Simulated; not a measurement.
# Phonons of W-Pt-W stack of (100) layers

Question: is the lattice of W-Pt-W stack of (100) layers stable, and if so, what are its coupling constant and resistivity?

Method: DFT PBE, scalar-relativistic, plane waves, PAW.

Most raw output is cut from this account.

## (1) The starting structure

The cell holds 3 atoms: 2 W and 1 Pt. Its edges and angles: a = 2.772 Å, b = 2.772 Å, c = 14.920 Å, α = 90.0°, β = 90.0°, γ = 90.0°. Vacuum lies along c.

Structure file:

```cif
data_structure
_symmetry_space_group_name_H-M 'P 1'
_symmetry_Int_Tables_number 1
_cell_length_a 2.7719
_cell_length_b 2.7719
_cell_length_c 14.9200
_cell_angle_alpha 90.000
_cell_angle_beta 90.000
_cell_angle_gamma 90.000
_cell_volume 114.63
loop_
_atom_site_label
_atom_site_type_symbol
_atom_site_fract_x
_atom_site_fract_y
_atom_site_fract_z
_atom_site_occupancy
W1 W 0.00000 0.00000 0.36863 1
Pt2 Pt 0.50000 0.50000 0.50000 1
W3 W 0.00000 0.00000 0.63137 1
```

## (2) Rough relaxation

Large forces or a large pressure at the start call for a first relaxation with loose thresholds.

File input.yaml:

```yaml
crystal:
  lattice:
    - [2.77186, 0.0, 0.0]
    - [0.0, 2.77186, 0.0]
    - [0.0, 0.0, 14.92]
  atoms:
    - { symbol: W, position: [0.0, 0.0, 0.36863271] }
    - { symbol: Pt, position: [0.5, 0.5, 0.5] }
    - { symbol: W, position: [0.0, 0.0, 0.63136729] }
  periodic: [true, true, false]
kpoints:
  mp_grid: { grid: [8, 8, 1] }
hamiltonian:
  xc: pbe
scf:
  occupations: { method: gaussian, width: 0.1 }
output:
  forces: true
  stress: true
  eigenvalues: true
relax:
  adjacent_minimum: "off"
  f_tol: 0.05
  max_steps: 80
  cell: { stress_2d_tol: 0.02 }
```

Run with:

```console
> dft run input.yaml --threads 4 --pin off --max-ram 16384MiB --backend cpu --events-out ev --progress --plain --runs-dir out
```

The job ended after 13 s (4 threads of Arm Neoverse V1, shared host; peak memory 0.58 GiB).

Relaxation path:

| step | energy less that of the first step (eV) | largest force component (eV/Å) | volume (Å³) |
| --- | --- | --- | --- |
| 1 | 0.0000 | 0.6248 | 243.10 |
| 2 | -0.3023 | 0.2886 | 222.77 |
| 3 | -0.3083 | 0.1470 | 221.49 |
| 4 | -0.3110 | 0.0000 | 222.70 |
| 5 | -0.3111 | 0.0023 | 222.48 |
| 6* | -0.3094 | 0.0026 | 222.48 |

Relaxation steps marked * repeat the geometry before them on a plane-wave basis chosen anew for their cell, so energy and pressure can jump there.

Forces are held to the 16 operations that the run works with; a distortion that breaks them can't arise in this run.

| cell as run | before | after | change |
| --- | --- | --- | --- |
| a (Å) | 2.772 | 2.652 | -4.3 % |
| b (Å) | 2.772 | 2.652 | -4.3 % |

The atoms that moved most (Å, along periodic axes as changes of fractional coordinates times the final cell, across vacuum about the mean position):

| atom | dx | dy | dz | length |
| --- | --- | --- | --- | --- |
| W1 | 0.000 | 0.000 | -0.167 | 0.167 |
| W3 | 0.000 | 0.000 | 0.167 | 0.167 |

The relaxed structure:

```xyz
3
Lattice="2.6517 0.0000 0.0000 0.0000 2.6517 0.0000 0.0000 0.0000 31.6400" Properties=species:S:1:pos:R:3
W     0.0000    0.0000    5.3332
Pt    1.3259    1.3259    7.4600
W     0.0000    0.0000    9.5868
```

Numbers from this step:

- metallic on mesh: yes
- gap on the k-mesh: 0 eV

The relaxation ends with a largest force component of 0.0026 eV/Å.

## (3) Relaxation

The structure is brought to rest under this functional.

input.yaml, the sections that differ from step 2:

```yaml
crystal:
  lattice:
    - [2.6517190014, 0.0, 0.0]
    - [0.0, 2.6517190014, 0.0]
    - [0.0, 0.0, 31.6399998672]
  atoms:
    - { symbol: W, position: [0.0, 0.0, 0.1685601906] }
    - { symbol: Pt, position: [0.5, 0.5, 0.2357774978] }
    - { symbol: W, position: [0.0, 0.0, 0.302994805] }
  periodic: [true, true, false]
kpoints:
  mp_grid: { grid: [12, 12, 1] }
relax:
  adjacent_minimum: "off"
  f_tol: 0.005
  max_steps: 80
  cell: { stress_2d_tol: 0.02 }
# hamiltonian, scf, output: as in step 2
```

Wall time 20 s (4 threads); peak memory 0.61 GiB.

Step by step:

| step | energy less that of the first step (eV) | largest force component (eV/Å) | volume (Å³) |
| --- | --- | --- | --- |
| 1 | 0.0000 | 0.1100 | 222.48 |
| 2 | 0.0092 | 0.3427 | 222.66 |
| 3 | -0.0012 | 0.0083 | 222.87 |
| 4 | -0.0012 | 0.0023 | 222.68 |
| 5 | -0.0012 | 0.0001 | 222.74 |
| 6 | -0.0013 | 0.0000 | 222.74 |

The log counts 1 steps on a newly chosen plane-wave basis, not all of them marked here; energy and pressure can jump at such steps. Relaxation step 2 was tried and not accepted.

| cell as run | before | after | change |
| --- | --- | --- | --- |
| a (Å) | 2.652 | 2.653 | +0.1 % |
| b (Å) | 2.652 | 2.653 | +0.1 % |

The atoms that moved most (Å, along periodic axes as changes of fractional coordinates times the final cell, across vacuum about the mean position):

| atom | dx | dy | dz | length |
| --- | --- | --- | --- | --- |
| W3 | 0.000 | 0.000 | -0.012 | 0.012 |
| W1 | 0.000 | 0.000 | 0.012 | 0.012 |

Final coordinates:

```xyz
3
Lattice="2.6533 0.0000 0.0000 0.0000 2.6533 0.0000 0.0000 0.0000 31.6400" Properties=species:S:1:pos:R:3
W     0.0000    0.0000    5.3452
Pt    1.3266    1.3266    7.4600
W     0.0000    0.0000    9.5748
```

The relaxation ends with a largest force component of 4.8e-5 eV/Å.

## (4) Relaxing tightly for phonons

No force is left; the cell is relaxed once more with another smearing and tight thresholds.

File input.yaml:

```yaml
crystal:
  lattice:
    - [2.6532829002, 0.0, 0.0]
    - [0.0, 2.6532829002, 0.0]
    - [0.0, 0.0, 31.6399998672]
  atoms:
    - { symbol: W, position: [0.0, 0.0, 0.1689393594] }
    - { symbol: Pt, position: [0.5, 0.5, 0.2357774978] }
    - { symbol: W, position: [0.0, 0.0, 0.3026156362] }
  periodic: [true, true, false]
kpoints:
  mp_grid: { grid: [12, 12, 1] }
hamiltonian:
  xc: pbe
scf:
  occupations: { method: methfessel_paxton, width: 0.2 }
output:
  forces: true
  stress: true
  eigenvalues: true
  write_density: true
  write_potential: true
  elf: true
  volumetric_format: npy
relax:
  adjacent_minimum: "off"
  f_tol: 0.001
  max_steps: 60
  cell: { stress_2d_tol: 0.002 }
```

The job ended after 21 s (4 threads; peak memory 0.61 GiB).

Little changed from the start: no atom moved by 0.005 Å and no cell edge by 0.1 %.

Valence density in the ca plane at fractional y = 0.000, with atoms of W within 0.2 Å of it. It is the smooth field of the valence electrons, not physical close to the nuclei.

Ten even steps from '0' (0.0 e/Å³) to '9' (5.0 e/Å³), each cell a mean:
```
00000000000016997100000028995100000000000000
00000000000003673100000014762000000000000000
00000000000001221000000001220000000000000000
00000000000000110000000000100000000000000000
00000000000000110000000001110000000000000000
00000000000002442000000012441000000000000000
00000000000015995100000026984000000000000000
00000000000027998200000039896100000000000000
```
Columns run along c (16.0 Å, from fractional 0.00 to 0.51 of the cell), rows up along a (2.7 Å). Atoms in or near the plane, at fractional coordinates: W at (0.17, 0.00), W at (0.30, 0.00).

Electrostatic potential energy in the ca plane at fractional y = 0.000, with atoms of W within 0.2 Å of it. With pseudopotentials it is smooth inside the atoms' cores, unlike the true potential.

Ten even steps from '0' (-70 eV) to '9' (0 eV), each cell a mean:
```
99999999999862001689999851003789999999999999
99999999999974224789999863225899999999999999
99999999999987667899999987667899999999999999
99999999999998888999889998888999999999999999
99999999999998778899889988778999999999999999
99999999999986435899999875346899999999999999
99999999999863002689999852003799999999999999
99999999999851001589999840002689999999999999
```
Columns run along c (16.0 Å, from fractional 0.00 to 0.51 of the cell; values clipped at the 3rd and 97th percentile), rows up along a (2.7 Å). Atoms in or near the plane, at fractional coordinates: W at (0.17, 0.00), W at (0.30, 0.00).

ELF in the ca plane at fractional y = 0.000, with atoms of W within 0.2 Å of it. It is the smooth field of the valence electrons, not physical close to the nuclei.

Values, 5 rows by 16 columns, each cell a mean:
```
0.00 0.00 0.03 0.11 0.33 0.58 0.32 0.21 0.25 0.56 0.44 0.12 0.05 0.01 0.00 0.00
0.00 0.00 0.05 0.22 0.31 0.47 0.29 0.29 0.29 0.44 0.34 0.26 0.07 0.01 0.00 0.00
0.00 0.00 0.05 0.29 0.44 0.39 0.33 0.31 0.33 0.37 0.43 0.35 0.08 0.01 0.00 0.00
0.00 0.00 0.04 0.17 0.27 0.59 0.28 0.27 0.27 0.55 0.35 0.19 0.06 0.01 0.00 0.00
0.00 0.00 0.03 0.10 0.37 0.43 0.34 0.19 0.25 0.44 0.47 0.10 0.04 0.01 0.00 0.00
```
Columns run along c (16.0 Å, from fractional 0.00 to 0.51 of the cell), rows up along a (2.7 Å). Atoms in or near the plane, at fractional coordinates: W at (0.17, 0.00), W at (0.30, 0.00).

## (5) Lattice stability: q 2×2×1, k 6×6×1

Before any scattering is computed, the phonons show whether the structure is a minimum.

File input.yaml:

```yaml
crystal:
  lattice:
    - [2.6521780641, 0.0, 0.0]
    - [0.0, 2.6521780641, 0.0]
    - [0.0, 0.0, 31.6399998672]
  atoms:
    - { symbol: W, position: [0.0, 0.0, 0.1688755798] }
    - { symbol: Pt, position: [0.5, 0.5, 0.2357774978] }
    - { symbol: W, position: [0.0, 0.0, 0.3026794158] }
  periodic: [true, true, false]
kpoints:
  mp_grid: { grid: [6, 6, 1] }
hamiltonian:
  xc: pbe
scf:
  occupations: { method: methfessel_paxton, width: 0.2 }
output:
  eigenvalues: true
phonons:
  method: dfpt
  qmesh: [2, 2, 1]
  temperatures: { t_max: 1000, t_step: 50 }
  qpath:
    path: [[0.0, 0.0, 0.0], [0.0, 0.5, 0.0], [0.5, 0.5, 0.0], [0.0, 0.0, 0.0]]
    npoints: 10
```

The job ended after 70 s (4 threads; peak memory 0.84 GiB; 4.4 min of CPU time).

Numbers from this step:

| Property | Result |
| --- | --- |
| zero point energy | 0.07144 eV/cell |
| share of imaginary modes in the plain interpolation between solved wavevectors | 0 |
| highest frequency, solved or plainly interpolated | 228.8 cm⁻¹ |

Solved on the 2×2×1 mesh alone; all other wavevectors are interpolated. Phonon branches along the path, in cm⁻¹:

| point | branch 1 | branch 2 | branch 3 | branch 4 | branch 5 | branch 6 | branch 7 | branch 8 | branch 9 |
| --- | --- | --- | --- | --- | --- | --- | --- | --- | --- |
| Γ | 0 | 0 | 0 | 66 | 66 | 81 | 81 | 132 | 152 |
| halfway | 42 | 66 | 67 | 81 | 121 | 121 | 131 | 150 | 172 |
| X | 65 | 65 | 78 | 88 | 136 | 144 | 165 | 168 | 229 |
| halfway | 82 | 122 | 122 | 154 | 155 | 158 | 162 | 170 | 225 |
| M | 75 | 159 | 159 | 159 | 159 | 166 | 170 | 221 | 221 |
| halfway | 76 | 120 | 122 | 123 | 126 | 140 | 150 | 166 | 174 |
| Γ | 0 | 0 | 0 | 66 | 66 | 81 | 81 | 132 | 152 |

Lowest modes at the softest wavevector of the mesh. Modes at q = (0.000, 0.500, 0.000), with each element's share of the kinetic energy:

| mode | frequency (cm⁻¹) | W % | Pt % |
| --- | --- | --- | --- |
| 1 | 64.8 | 100 | 0 |
| 2 | 65.2 | 100 | 0 |
| 3 | 77.7 | 0 | 100 |
| 4 | 87.6 | 11 | 89 |
| 5 | 136.2 | 97 | 3 |
| 6 | 144.4 | 100 | 0 |

Displacements in mode 1 (64.8 cm⁻¹), the largest set to 1, in the home cell:
```
W1  1.00 0.00 0.00
Pt2 0.00 0.00 0.00
W3  1.00 0.00 0.00
```

Displacements in mode 4 (87.6 cm⁻¹), the largest set to 1, in the home cell:
```
W1   0.00  0.25  0.00
Pt2  0.00  0.00  1.00
W3   0.00 -0.25  0.00
```

The modes has structure finer than the step of the table below, so its rows give means over 10 cm⁻¹, whole bins alone (the curve runs from -10 to 245 cm⁻¹). Peaks (cm⁻¹: height): Pt 79.8: 0.0721, 99.1: 0.0306, 116.7: 0.0240, 150.4: 0.0433, 184.1: 0.0209, 200.2: 0.0209, 222.6: 0.0350; W 68.6: 0.0525, 78.2: 0.0505, 105.5: 0.0437, 118.3: 0.0638, 150.4: 0.126, 156.8: 0.121.

Phonopy on the run's constants, 21x21x1 mesh, Gaussian sigma 2.0 cm⁻¹. Table of modes by wavenumber; means over each step; values in 1/cm⁻¹/cell:

| wavenumber (cm⁻¹) | Pt | W |
| --- | --- | --- |
| 0 | 2.5e-4 | 4.6e-4 |
| 10 | 5.7e-4 | 0.00107 |
| 20 | 9.2e-4 | 0.00175 |
| 30 | 0.00280 | 0.00559 |
| 40 | 0.00277 | 0.00531 |
| 50 | 0.00398 | 0.00842 |
| 60 | 0.00599 | 0.0196 |
| 70 | 0.0106 | 0.0398 |
| 80 | 0.0600 | 0.0403 |
| 90 | 0.0216 | 0.0286 |
| 100 | 0.0161 | 0.0274 |
| 110 | 0.00529 | 0.0196 |
| 120 | 0.0122 | 0.0370 |
| 130 | 0.00705 | 0.0547 |
| 140 | 0.0107 | 0.0770 |
| 150 | 0.0276 | 0.105 |
| 160 | 0.0113 | 0.101 |
| 170 | 0.00985 | 0.0230 |
| 180 | 0.0118 | 0.00109 |
| 190 | 0.00767 | 6.8e-4 |
| 200 | 0.0160 | 9.0e-4 |
| 210 | 0.0169 | 6.1e-4 |
| 220 | 0.0288 | 8.6e-4 |
| 230 | 0.00955 | 3.2e-4 |
| 240 | 3.4e-6 | 0 |

No LO-TO term; unit eigenvectors of the mass-weighted matrix. The modes at Γ (shares of kinetic energy by element, %):

| mode | frequency (cm⁻¹) | symmetry | W % | Pt % |
| --- | --- | --- | --- | --- |
| 1 | 0.0 | unnamed | 65 | 35 |
| 2 | 0.0 | unnamed | 65 | 35 |
| 3 | 0.0 | unnamed | 65 | 35 |
| 4 | 65.8 | Eg | 100 | 0 |
| 5 | 65.8 | Eg | 100 | 0 |
| 6 | 80.7 | Eu | 35 | 65 |
| 7 | 80.7 | Eu | 35 | 65 |
| 8 | 131.6 | A1g | 100 | 0 |
| 9 | 152.5 | A2u | 35 | 65 |

Displacements in mode 5 (65.8 cm⁻¹), the largest set to 1:
```
W1   1.00 -0.04  0.00
Pt2  0.00  0.00  0.00
W3  -1.00  0.04  0.00
```

Displacements in mode 9 (152.5 cm⁻¹), the largest set to 1:
```
W1   0.00  0.00 -0.53
Pt2  0.00  0.00  1.00
W3   0.00  0.00 -0.53
```

Among the solved wavevectors the lowest mode, translations apart, is 64.8 cm⁻¹, so these are real on this k mesh.

## (6) Resistivity: q 3×3×1, k 9×9×1, scattering 12×12×1

Phonons, couplings and the Boltzmann equation in one run.

input.yaml: that of step 5 with these lines changed.

```diff
@@ -11,3 +11,3 @@
 kpoints:
-  mp_grid: { grid: [6, 6, 1] }
+  mp_grid: { grid: [9, 9, 1] }
 hamiltonian:
@@ -20,3 +20,3 @@
   method: dfpt
-  qmesh: [2, 2, 1]
+  qmesh: [3, 3, 1]
   temperatures: { t_max: 1000, t_step: 50 }
@@ -25 +25,4 @@
     npoints: 10
+  electrical_resistivity:
+    mesh: [12, 12, 1]
+    temperatures: [20.0, 50.0, 77.0, 100.0, 150.0, 200.0, 300.0, 400.0, 600.0, 800.0]
```

It took 3.1 min on 4 threads; peak memory 1.5 GiB.

The run ended with an error.

The program's message: “electrical resistivity: the mode of lowest frequency at the wavevector [0.0000, -0.5000, 0.0000] is imaginary, -62.33 cm⁻¹ (written negative): the force constants describe an unstable lattice; relax t …”

The run stops because a mode is imaginary on the scattering mesh, where no scattering rate is defined; denser k meshes, other smearings and, between solved wavevectors, finer q meshes show whether the instability is real.

## (7) Coupling and resistivity: q 4×4×1, k 12×12×1, scattering 20×20×1

The next rung changes the q mesh, which sets the reach of the force constants and couplings; the k mesh of the density and its response; the scattering mesh, which samples the Fermi surface.

input.yaml, the sections that differ from step 6:

```yaml
kpoints:
  mp_grid: { grid: [12, 12, 1] }
phonons:
  method: dfpt
  qmesh: [4, 4, 1]
  temperatures: { t_max: 1000, t_step: 50 }
  qpath:
    path: [[0.0, 0.0, 0.0], [0.0, 0.5, 0.0], [0.5, 0.5, 0.0], [0.0, 0.0, 0.0]]
    npoints: 10
  electrical_resistivity:
    mesh: [20, 20, 1]
    temperatures: [20.0, 50.0, 77.0, 100.0, 150.0, 200.0, 300.0, 400.0, 600.0, 800.0]
# crystal, hamiltonian, scf, output: as in step 6
```

It took 11 min on 4 threads; peak memory 2.1 GiB.

The run ended with an error.

The program's message: “electrical resistivity: the mode of lowest frequency at the wavevector [0.0000, -0.5000, 0.0000] is imaginary, -88.51 cm⁻¹ (written negative): the force constants describe an unstable lattice; relax t …”

The run stops because a mode is imaginary on the scattering mesh, where no scattering rate is defined; denser k meshes, other smearings and, between solved wavevectors, finer q meshes show whether the instability is real.

## (8) Results

| Quantity | Value |
| --- | --- |
| lowest mode solved in a later run, q 4×4×1, k 12×12×1, scattering 20×20×1 | 88.5i cm⁻¹ |
| phonon run of the rows without a label of their own | PBE, q 2×2×1, k 6×6×1 |
| softest mode on the q mesh | 64.8 cm⁻¹ at q = (0, 0.5, 0) |
| highest frequency, solved or plainly interpolated | 229 cm⁻¹ |

No coupling constant or resistivity was obtained: the scattering run stopped at an imaginary mode. Spin–orbit coupling, left out here, matters for Pt and W. The structure was built by hand as an ordered model, and its stability against other phases was not tested.

[Logs are printed without paths, hosts, clocks, repeated set-up lines and the standing remarks that a program may print on its own settings, such as how far it seeks lower states.]

[Hosts, paths, dates, database ids (printed as entryN), source tags and the programs' standing remarks are cut or masked in the printed files.]
